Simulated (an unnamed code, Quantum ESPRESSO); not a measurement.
# Ru (001), hcp: biaxial strain and the free axis

A thin film takes the in-plane lattice of its substrate and is free along the normal. How do the free axis and the stress follow the misfit? The strained cell has c along the film normal; unstrained it is a = 2.6884 Å, b = 2.6884 Å, c = 4.2497 Å, α = 90.00°, β = 90.00°, γ = 120.00°, with 2 atoms.

Calculated with Quantum ESPRESSO 7.5, PBEsol, GBRV 1.5 ultrasoft potentials, cutoff 680 eV, Fermi–Dirac smearing 0.05 eV, k-mesh 18×18×10, no spin polarisation, no spin-orbit coupling.

Relaxed positions at 0 %:

```csv
atom,x,y,z
Ru,0.3333,0.6667,0.7500
Ru,0.6667,0.3333,0.2500
```

```
ε∥ (%)   a (Å)   c (Å)  ε⊥ (%)  σ (GPa, tension positive)
    −3  2.6078  4.3196   1.646                     −26.23
    −2  2.6346  4.2970   1.113                     −16.32
    −1  2.6615  4.2735   0.560                      −7.64
     0  2.6884  4.2497   0.000                       0.02
     2  2.7422  4.2022  −1.118                      12.72
     3  2.7691  4.1790  −1.664                      17.99
```

**Question.** A film of this kind shows the reflection with d = c/4 at 2θ = 93.641° (Cu Kα1, λ = 1.5406 Å). What are its in-plane strain and stress?

Least squares with y = y0 + y1 ε + y2 ε² (ε in %) gives ε⊥ = 0.003 + (−0.5537) ε + (−0.0014) ε² and σ = 0.08 + (7.333) ε + (−0.467) ε² GPa. The linear terms put the ratio of free to applied strain at −0.554 and the biaxial modulus at 733 GPa.

Bragg's law gives c = 4λ/(2 sin θ) = 4.2254 Å, so ε⊥ = −0.572 %. Solving the quadratic for the root near zero gives ε∥ = 1.04 % and σ = 7.18 GPa. The run was made at +1 % and its stress is 6.70 GPa.

With c as the unique axis, zero normal stress gives ε⊥/ε∥ = −2C13/C33 for relaxed atoms, so 2C13/C33 is about 0.55.

The negative ε² term means that the crystal stiffens in compression and softens in tension.

The same fit over all rows at other levels or in other programs gives the strain ratio = −0.555 with PBEsol (unnamed code), −0.556 with PBEsol (Quantum ESPRESSO, PseudoDojo) and −0.534 with LDA (Quantum ESPRESSO, GBRV).

Wall times in the study that this comes from, which may hold more runs than are used here (cell relaxation, Ru, 2 atoms), on shared hosts:

| program | level | k-mesh | cutoff | hardware | runs | wall time |
| --- | --- | --- | --- | --- | --- | --- |
| unnamed code | PBEsol | 18×18×10 | 600 eV | 3 threads of Intel Xeon at 2.80GHz (Skylake/Cascade Lake) | 8 | 9.7 to 26 s each |

[Logs are printed without paths, hosts, clocks, repeated set-up lines and the standing remarks that a program may print on its own settings, such as how far it seeks lower states.]
